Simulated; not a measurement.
# Simulated STM of Pt(110)-(1x2)-La surface alloy, part 2 of 3

What would an STM show on Pt(110)-(1x2)-La surface alloy at several biases?

Plane-wave DFT, PBE-D3(BJ), built-in PAW (the session's first sound run).

So far, work function, upper face (eV): step 2 (relaxation) 2.75.

## 3. Band densities for the images

This step: plane-wave DFT, PBE-D3(BJ), built-in PAW; Tersoff-Hamann images.

In the Tersoff-Hamann model the current follows the density of the states between the Fermi level and the bias, at the tip's place. That density is a faint tail, so the mesh is dense, empty bands are added and converged tightly, and narrow windows give the spectrum.

File input.yaml:

```yaml
crystal:
  lattice:
    - [7.84, 0.0, 0.0]
    - [0.0, 2.7718585823, 0.0]
    - [0.0, 0.0, 23.9797171645]
  atoms:
    - { symbol: Pt, position: [0.0, 0.0, 0.3544662325] }
    - { symbol: Pt, position: [0.5, 0.0, 0.3544662325] }
    - { symbol: Pt, position: [0.25, 0.5, 0.4122621307] }
    - { symbol: Pt, position: [0.75, 0.5, 0.4122621307] }
    - { symbol: Pt, position: [0.0, 0.0, 0.4689324322] }
    - { symbol: Pt, position: [0.5, 0.0, 0.4743567784] }
    - { symbol: Pt, position: [0.256007524, 0.5, 0.5337024714] }
    - { symbol: Pt, position: [0.743992476, 0.5, 0.5337024714] }
    - { symbol: Pt, position: [0.0, 0.0, 0.5823352079] }
    - { symbol: La, position: [0.5, 0.0, 0.6030411607] }
kpoints:
  mp_grid: { grid: [8, 22, 1] }
hamiltonian:
  xc: pbe
  dispersion: d3bj
scf:
  occupations: { method: fermi_dirac, width: 0.05 }
  convergence: { dr2_threshold: 1.0e-09 }
  n_extra_bands: 22
efield:
  axis: 3
  dipole_correction: true
  ramp_position: 0.97
  ramp_width: 0.06
output:
  band_densities:
    - { e_range: [-0.3, 0] }
    - { e_range: [-1.0, 0] }
    - { e_range: [-2.0, 0] }
    - { e_range: [0, 0.3] }
    - { e_range: [0, 1.0] }
    - { e_range: [0, 2.0] }
    - { e_range: [-2.0, -1.8] }
    - { e_range: [-1.8, -1.6] }
    - { e_range: [-1.6, -1.4] }
    - { e_range: [-1.4, -1.2] }
    - { e_range: [-1.2, -1.0] }
    - { e_range: [-1.0, -0.8] }
    - { e_range: [-0.8, -0.6] }
    - { e_range: [-0.6, -0.4] }
    - { e_range: [-0.4, -0.2] }
    - { e_range: [-0.2, 0.0] }
    - { e_range: [0.0, 0.2] }
    - { e_range: [0.2, 0.4] }
    - { e_range: [0.4, 0.6] }
    - { e_range: [0.6, 0.8] }
    - { e_range: [0.8, 1.0] }
    - { e_range: [1.0, 1.2] }
    - { e_range: [1.2, 1.4] }
    - { e_range: [1.4, 1.6] }
    - { e_range: [1.6, 1.8] }
    - { e_range: [1.8, 2.0] }
  band_residual_tolerance: 0.0001
  dos: { projected: true, e_range: [-5, 4] }
  write_potential: true
  write_density: true
  volumetric_format: npy
```

On the command line:

```sh
dft run input.yaml --threads 4 --pin off --max-ram 6144MiB --backend cpu --events-out ev --progress --plain --runs-dir out
```

Numbers of over 12 decimals in the logs are rounded to 6 here.

The log of the run:

```text
La: projections on atomic orbitals take those of the free atom [Kr 4d10] 4f0 5s2 5p6 5d1 6s2, of charge +0.00 (hamiltonian.pseudopotentials.projection_atoms); the dataset's partial waves leave at most 1.9e-5 of an orbital's norm unspanned inside its sphere
[...]
Crystal: 10 atoms, lattice volume = 521.112 Å³
Basis set: ecut = 420 eV, 10215 PW (Γ)
Bands: 109, of which v1, the nominal top of the filled ones, is band 87 counted from 1 (86 counted from 0)
Symmetry: 4 space group operations
[...]
k-points: 60 of 176
[...]
SCF iter   1: F=—  HF=-118959.552650 eV  |F-HF|=—  |Δ(HF+E_count)|=         —  Δρ=9.01e-3  dr2=2.02e0  ethr=1.77e-3  p=0.270 e·Å  D=9.39e-2 V/Å  ΔV_dip=-2.25 eV  dr2_dipole=1.27e-1  V_vac-E_F(+/−)=2.85/5.11 eV  ⟨swp⟩=7.6  Hψ=26429  notcnv=0  defer=286
[...]
SCF iter  15: F=-118959.474139 eV  HF=-118959.474139 eV  |F-HF|=4.37e-11  |Δ(HF+E_count)|=  6.26e-10  Δρ=1.47e-7  dr2=2.77e-10  ethr=1.00e-12  p=0.323 e·Å  D=1.12e-1 V/Å  ΔV_dip=-2.69 eV  dr2_dipole=2.04e-11  V_vac-E_F(+/−)=2.72/5.41 eV  ⟨swp⟩=19.0  Hψ=23790  notcnv=0
SCF 1 converged in 15 iterations: F = -118959.474139 eV  dr2 = 2.77e-10
[...]
NSCF: frozen V_eff on 8 k-points
efield: sawtooth ramp at fractional position 0.9700 (kept from the solve that this one continues, or follows in the run), width 0.0600; the density the first Hamiltonian is built on has a dipole p = 0.323 e·Å; the dipole correction subtracts the counter field D = 1.12e-1 V/Å, which shifts the + side's vacuum level by -2.69 eV against the − side's; the planar-averaged density in the ramp window peaks in size at 6.1e-7 e/Å³
[...]
SCF converged after 15 iterations
Free energy (F): -118959.474139 eV
[...]
Internal energy: -118959.334163 eV  (E = F + TS)
E sigma→0 (E₀):  -118959.404151 eV
Entropy (-TS):   -0.139975 eV (-13.998 meV/atom)
Fermi energy:    4.102967 eV
Dipole field:    D = 0.112045 V/Å  (p = 0.322672 e·Å, saw-weighted, corrected)
Work function:   Φ+ = 2.7208 eV   Φ− = 5.4076 eV
[...]
--- Band table (eV; the first three rows and the last of 60) ---
  k-point 0: bands = [... 83 lower, 3.6431, 3.8335, 3.8401, 3.9567, 3.9814, 4.0563, 4.1541, 4.1726, ... 18 higher]
  k-point 1: bands = [... 83 lower, 3.5196, 3.8246, 3.8651, 3.9043, 4.0028, 4.0028, 4.0137, 4.2868, ... 18 higher]
  k-point 2: bands = [... 83 lower, 3.4343, 3.5536, 3.7188, 3.9262, 3.9943, 4.0059, 4.0509, 4.3674, ... 18 higher]
  k-point 59: bands = [... 83 lower, 4.3091, 4.3177, 4.4120, 4.6734, 5.6253, 5.8926, 5.9053, 6.0240, ... 18 higher]
--- Band densities, each state counted as filled ---
  window                                       electrons  max residual (eV)  cut levels
  e_range: [-0.3, 0]                            4.806818             4.0e-6           0
  e_range: [-1, 0]                             15.215909             4.0e-6           0
  e_range: [-2, 0]                             30.534091             4.0e-6           0
  e_range: [0, 0.3]                             4.363636             4.3e-5           0
  e_range: [0, 1]                               8.897727             4.7e-5           0
  e_range: [0, 2]                              16.750000             4.7e-5           0
  e_range: [-2, -1.8]                           3.079545             1.8e-6           0
  e_range: [-1.8, -1.6]                         3.034091             2.7e-6           0
  e_range: [-1.6, -1.4]                         3.500000             2.6e-6           0
  e_range: [-1.4, -1.2]                         2.920455             2.7e-6           0
  e_range: [-1.2, -1]                           2.784091             2.7e-6           0
  e_range: [-1, -0.8]                           3.306818             2.7e-6           0
  e_range: [-0.8, -0.6]                         2.647727             2.5e-6           0
  e_range: [-0.6, -0.4]                         2.670455             2.6e-6           0
  e_range: [-0.4, -0.2]                         3.363636             2.6e-6           0
  e_range: [-0.2, 0]                            3.227273             4.0e-6           0
  e_range: [0, 0.2]                             3.340909             3.2e-5           0
  e_range: [0.2, 0.4]                           1.579545             4.3e-5           0
  e_range: [0.4, 0.6]                           1.465909             4.4e-5           0
  e_range: [0.6, 0.8]                           1.284091             4.7e-5           0
  e_range: [0.8, 1]                             1.227273             4.4e-5           0
  e_range: [1, 1.2]                             1.329545             3.5e-5           0
  e_range: [1.2, 1.4]                           1.204545             2.6e-5           0
  e_range: [1.4, 1.6]                           1.193182             3.3e-5           0
  e_range: [1.6, 1.8]                           2.386364             3.5e-5           0
  e_range: [1.8, 2]                             1.738636             2.9e-5           0
```

Run time: 1.8 min. Hardware: 4 threads of Intel Xeon Platinum 8488C (Sapphire Rapids), shared host; peak memory 3.8 GiB.

Numbers from this step:

```
energy at zero smearing        : -118959.4042 eV
work function, upper face      : 2.721 eV
work function, lower face      : 5.408 eV
dipole along the normal        : 0.3227 e·Å
decay constant at -0.3 V       : 0.7867 Å⁻¹
decay constant at -1 V         : 0.8252 Å⁻¹
decay constant at -2 V         : 0.8632 Å⁻¹
decay constant at +0.3 V       : 0.7920 Å⁻¹
decay constant at +1 V         : 0.6983 Å⁻¹
step between the vacuum levels : -2.687 eV
```

Tip height over the top atom over a1 and a2. Constant current at the density 9.754e-04 e/Å^3, sample bias +0.3 V.

Ten even steps from '_' (1.87 Å) to '@' (3.07 Å):
```
----::::........--==**##%%%%%%%%##**==--........::::--
--::::::........--++**##%%%%%%%%##**++--........::::::
::::::::......::--++**##%%%%%%%%##**++--::......::::::
::::::........::--++##%%%%@@@@%%%%##++--::........::::
::::......__..::==++##%%%%@@@@%%%%##++==::..__......::
........____..::==**##%%@@@@@@@@%%##**==::..____......
......______..::==**##%%@@@@@@@@%%##**==::..______....
....________..::==**##%%@@@@@@@@%%##**==::..________..
____________..--==**%%@@@@@@@@@@@@%%**==--..__________
____________..--++**%%@@@@@@@@@@@@%%**++--..__________
____________..--==**%%@@@@@@@@@@@@%%**==--..__________
....________..::==**##%%@@@@@@@@%%##**==::..________..
......______..::==**##%%@@@@@@@@%%##**==::..______....
........____..::==**##%%@@@@@@@@%%##**==::..____......
::::......__..::==++##%%%%@@@@%%%%##++==::..__......::
::::::........::--++##%%%%@@@@%%%%##++--::........::::
::::::::......::--++**##%%%%%%%%##**++--::......::::::
--::::::........--++**##%%%%%%%%##**++--........::::::
----::::........--==**##%%%%%%%%##**==--........::::--
----::::........--==**####%%%%####**==--........::::--
```
Columns: a1 from 0 to 0.963; rows upwards: a2 from 0 to 0.95.

Tip height over the top atom over a1 and a2. Constant current at the density 1.361e-03 e/Å^3, sample bias +1 V.

Ten even steps from '_' (2.35 Å) to '@' (4.53 Å):
```
______..::==++**##%%@@@@@@@@@@@@@@@@%%##**++==::..____
______..::==++**##%%@@@@@@@@@@@@@@@@%%##**++==::..____
______..::==++**##%%@@@@@@@@@@@@@@@@%%##**++==::..____
______..::==++**##%%@@@@@@@@@@@@@@@@%%##**++==::..____
______..::==++**##%%@@@@@@@@@@@@@@@@%%##**++==::..____
______..::==++**##%%@@@@@@@@@@@@@@@@%%##**++==::..____
______..::==++**##%%@@@@@@@@@@@@@@@@%%##**++==::..____
______..::==++**##%%@@@@@@@@@@@@@@@@%%##**++==::..____
______..::==++**##%%@@@@@@@@@@@@@@@@%%##**++==::..____
______..::==++**##%%@@@@@@@@@@@@@@@@%%##**++==::..____
______..::==++**##%%@@@@@@@@@@@@@@@@%%##**++==::..____
______..::==++**##%%@@@@@@@@@@@@@@@@%%##**++==::..____
______..::==++**##%%@@@@@@@@@@@@@@@@%%##**++==::..____
______..::==++**##%%@@@@@@@@@@@@@@@@%%##**++==::..____
______..::==++**##%%@@@@@@@@@@@@@@@@%%##**++==::..____
______..::==++**##%%@@@@@@@@@@@@@@@@%%##**++==::..____
______..::==++**##%%@@@@@@@@@@@@@@@@%%##**++==::..____
______..::==++**##%%@@@@@@@@@@@@@@@@%%##**++==::..____
______..::==++**##%%@@@@@@@@@@@@@@@@%%##**++==::..____
______..::==++**##%%@@@@@@@@@@@@@@@@%%##**++==::..____
```
Columns: a1 from 0 to 0.963; rows upwards: a2 from 0 to 0.95.

Tip height over the top atom over a1 and a2. Constant current at the density 1.655e-03 e/Å^3, sample bias -2 V.

Ten even steps from '0' (2.31 Å) to '9' (2.79 Å):
```
332211012356777765321011223
332210012356777765321001223
332210012356777765321001223
322110012457788775421001122
222110012457888875421001122
222100012467899876421000122
221100012467899876421000112
221100012468999986421000112
221100012468999986421000112
221100012468999986421000112
221100012468999986421000112
221100012468999986421000112
221100012467899876421000112
222100012467899876421000122
222110012457888875421001122
322110012457788775421001122
332210012356777765321001223
332210012356777765321001223
332211012356777765321011223
333211012356677665321011233
```
Columns: a1 from 0 to 0.963; rows upwards: a2 from 0 to 0.95.

Tip height over the top atom over a1 and a2. Constant current at the density 1.283e-04 e/Å^3, sample bias -2 V.

Values in Å, 12 rows by 16 columns, each cell a mean:
```
3.84 3.85 3.86 3.90 3.97 4.04 4.12 4.16 4.17 4.15 4.09 4.01 3.94 3.88 3.85 3.84
3.84 3.84 3.86 3.90 3.97 4.05 4.12 4.17 4.18 4.15 4.09 4.02 3.94 3.88 3.85 3.84
3.84 3.84 3.86 3.90 3.97 4.05 4.13 4.17 4.18 4.16 4.10 4.02 3.94 3.88 3.85 3.84
3.84 3.84 3.86 3.90 3.97 4.05 4.13 4.18 4.19 4.16 4.10 4.02 3.94 3.88 3.85 3.84
3.83 3.84 3.86 3.90 3.98 4.06 4.14 4.18 4.19 4.17 4.11 4.03 3.94 3.88 3.85 3.84
3.83 3.84 3.86 3.90 3.98 4.06 4.14 4.19 4.20 4.17 4.11 4.03 3.95 3.88 3.85 3.83
3.83 3.84 3.86 3.90 3.98 4.06 4.14 4.18 4.19 4.17 4.11 4.03 3.94 3.88 3.85 3.84
3.83 3.84 3.86 3.90 3.97 4.06 4.13 4.18 4.19 4.17 4.10 4.02 3.94 3.88 3.85 3.84
3.84 3.84 3.86 3.90 3.97 4.05 4.13 4.17 4.19 4.16 4.10 4.02 3.94 3.88 3.85 3.84
3.84 3.84 3.86 3.90 3.97 4.05 4.12 4.17 4.18 4.15 4.09 4.02 3.94 3.88 3.85 3.84
3.84 3.85 3.86 3.90 3.97 4.04 4.12 4.17 4.18 4.15 4.09 4.02 3.94 3.88 3.85 3.84
3.84 3.85 3.86 3.90 3.97 4.04 4.12 4.16 4.17 4.15 4.09 4.01 3.94 3.88 3.85 3.84
```
Columns: a1 from 0 to 0.963; rows upwards: a2 from 0 to 0.95.

Density over a1 and a2. Constant height 4 Å over the top atom, sample bias -1 V.

Ten even steps from '0' (0.76 × 1e-4 e/Å³) to '9' (1.52 × 1e-4 e/Å³):
```
000001123567888876532110000
000001123567888876532110000
000001123567899876532110000
000001124567899876542110000
000001124567899876542110000
000001124568999986542110000
000001124568999986542110000
000001124578999987542110000
000001234578999987543210000
000001234578999987543210000
000001234578999987543210000
000001124578999987542110000
000001124568999986542110000
000001124568999986542110000
000001124567899876542110000
000001124567899876542110000
000001123567899876532110000
000001123567888876532110000
000001123567888876532110000
000001123567888876532110000
```
Columns: a1 from 0 to 0.963; rows upwards: a2 from 0 to 0.95.

Table of local density of states 4 A over the top atom by energy, zero at the Fermi level; values in e/(Å³ eV):

```csv
energy (eV),mean over the cell,over La (atom 10),over Pt (atom 9)
-1.90,2.0e-5,3.3e-5,1.4e-5
-1.70,2.6e-5,4.4e-5,1.5e-5
-1.50,2.3e-5,2.5e-5,2.0e-5
-1.30,2.0e-5,1.5e-5,2.5e-5
-1.10,3.1e-5,3.8e-5,2.6e-5
-0.90,3.8e-5,5.8e-5,2.3e-5
-0.70,2.8e-5,4.0e-5,1.4e-5
-0.50,2.5e-5,2.7e-5,1.9e-5
-0.30,8.8e-5,1.1e-4,7.1e-5
-0.10,3.4e-4,4.8e-4,2.6e-4
0.10,2.4e-4,3.7e-4,1.5e-4
0.30,3.9e-4,8.1e-4,1.1e-4
0.50,4.7e-4,9.6e-4,1.3e-4
0.70,0.00194,0.00449,2.5e-4
0.90,0.00376,0.00879,4.7e-4
1.10,0.00243,0.00492,6.2e-4
1.30,0.00101,0.00162,2.8e-4
1.50,8.5e-4,8.2e-4,5.4e-4
1.70,0.00140,0.00251,7.0e-4
1.90,0.00209,0.00425,7.4e-4
```

States from -1 to 0 eV. Planar mean of the window's density against height over the top atom:

```
height over the top atom (Å)  planar mean of the window's density (e/Å³)
                        1.50                                     0.00557
                        1.75                                     0.00373
                        2.00                                     0.00252
                        2.25                                     0.00171
                        2.50                                     0.00116
                        2.75                                      7.8e-4
                        3.00                                      5.3e-4
                        3.25                                      3.5e-4
                        3.50                                      2.4e-4
                        3.75                                      1.6e-4
                        4.00                                      1.0e-4
                        4.25                                      6.9e-5
                        4.50                                      4.5e-5
                        4.75                                      3.0e-5
                        5.00                                      1.9e-5
                        5.25                                      1.3e-5
                        5.50                                      8.2e-6
                        5.75                                      5.3e-6
                        6.00                                      3.4e-6
                        6.25                                      2.2e-6
                        6.50                                      1.4e-6
                        6.75                                      9.0e-7
                        7.00                                      5.8e-7
                        7.25                                      3.7e-7
```

Projected DOS per atom over height of the atomic layer and energy from the Fermi level. Layers: Pt2 Pt2 Pt2 Pt2 Pt La from below.

Ten even steps from '0' (0.1 states/eV) to '9' (9.6 states/eV), each cell a mean:
```
000003
000004
000008
000009
000005
000005
000002
000002
000001
211011
211010
211020
211010
211120
211120
111110
111110
111120
111110
111210
111110
011100
```
Columns: height of the atomic layer (Å) from 8.5 to 14.5 (not evenly spaced); rows upwards: energy from the Fermi level (eV) from -4.97 to 3.78.

Band density in the ca plane at fractional y = 0.000, with atoms of Pt and La within 0.2 Å of it.

Ten steps, logarithmic in the rise over the least value, from '0' (0.00 Å⁻³) to '9' (0.28 Å⁻³), each cell a mean:
```
12468899852689997426776654211000000000000000
12356787631468875213576543211000000000000000
01234554210135653101344332210000000000000000
01122321112112321111122221110000000000000000
00111111122211111121111111110000000000000000
00112211122111011121111111110000000000000000
00123332111111111111122222110000000000000000
01245665310124442111234443211000000000000000
01357888730256775211345554311000000000000000
01358999851367886422355555321000000000000000
01357999851367877422455555321000000000000000
01357999841367776312345555321000000000000000
01246777520145554211344543211000000000000000
01134543111112221111223332110000000000000000
00112221112111111111111111110000000000000000
00011111122210011121111111110000000000000000
00112221122211111111111211110000000000000000
01233443111113442111233322110000000000000000
11345676420257764202465443210000000000000000
12467898741579986314676654211000000000000000
12479999962699998426887764311000000000000000
```
Columns run along c (16.0 Å, from fractional 0.26 to 0.93 of the cell), rows up along a (7.8 Å). Atoms in or near the plane, at fractional coordinates: Pt at (0.35, 0.00), Pt at (0.35, 0.50), Pt at (0.47, 0.00), Pt at (0.47, 0.50), Pt at (0.58, 0.00), La at (0.60, 0.50).

Band density in the ca plane at fractional y = 0.000, with atoms of Pt and La within 0.2 Å of it.

Ten steps, logarithmic in the rise over the least value, from '0' (0.0 Å⁻³) to '9' (1.2 Å⁻³), each cell a mean:
```
01257889741478875226888742100000000000000000
01246777630357764115767642100000000000000000
00134554310124542102344432100000000000000000
00112321111111221111122221000000000000000000
00011111122110001121111111000000000000000000
00011111112110001111111110000000000000000000
00122321011111111111111111000000000000000000
01234554310123432101122221100000000000000000
01356888641246764211223332100000000000000000
02368999862367776422233433100000000000000000
02468999962367777432334433100000000000000000
01357889751256765321233333100000000000000000
01245676520134553111122332100000000000000000
00123443101112221111111111000000000000000000
00011211111110011111111110000000000000000000
00011111122110001121111110000000000000000000
00012211112111111111112211000000000000000000
00123433101113332101233321100000000000000000
01235666520246653113556542100000000000000000
01247888731468875226878752100000000000000000
01257899741578886215887642100000000000000000
```
Columns run along c (16.0 Å, from fractional 0.26 to 0.93 of the cell), rows up along a (7.8 Å). Atoms in or near the plane, at fractional coordinates: Pt at (0.35, 0.00), Pt at (0.35, 0.50), Pt at (0.47, 0.00), Pt at (0.47, 0.50), Pt at (0.58, 0.00), La at (0.60, 0.50).

Band density in the ca plane at fractional y = 0.000, with atoms of Pt and La within 0.2 Å of it.

Ten steps, logarithmic in the rise over the least value, from '0' (0.0 Å⁻³) to '9' (1.8 Å⁻³), each cell a mean:
```
01357999852478885347998863210000000000000000
01246888631368874225788753100000000000000000
00134565310245543112455432100000000000000000
00112332111222221111223321100000000000000000
00011111122211111222111111000000000000000000
00011111122211011222211111000000000000000000
00112332111222221112211111000000000000000000
00134565421134543111222222100000000000000000
01246888641257875321223433100000000000000000
01368999862367876432344443100000000000000000
01368999962378887532344433100000000000000000
01357899752257876422233443100000000000000000
01245777521146764211222332100000000000000000
00123444211123332111221221100000000000000000
00011221112211111222211111000000000000000000
00011111122211011222111111000000000000000000
00012221122211111221122221000000000000000000
00123444211134432111344332100000000000000000
01235777521257764114677642100000000000000000
01357899742478885236888753210000000000000000
01358999853578886347999864210000000000000000
```
Columns run along c (16.0 Å, from fractional 0.26 to 0.93 of the cell), rows up along a (7.8 Å). Atoms in or near the plane, at fractional coordinates: Pt at (0.35, 0.00), Pt at (0.35, 0.50), Pt at (0.47, 0.00), Pt at (0.47, 0.50), Pt at (0.58, 0.00), La at (0.60, 0.50).

By hand: a state at energy E under a flat barrier decays with κ = 0.512 √(barrier in eV) Å⁻¹. For the window at +0.3 V the mean barrier is 2.72 − (+0.15) = 2.57 eV, so κ = 0.82 Å⁻¹ for states at the zone centre; the fit gives 0.79 Å⁻¹. It is smaller, as where the barrier has not reached its full height so near the surface.

Over the biases and setpoints the corrugation runs from 0.37 to 2.2 Å.

(Part 2 of 3 ends here.)

[Logs are printed without paths, hosts, clocks, repeated set-up lines and the standing remarks that a program may print on its own settings, such as how far it seeks lower states.]

[Hosts, paths, dates, database ids (printed as entryN), source tags and the programs' standing remarks are cut or masked in the printed files.]
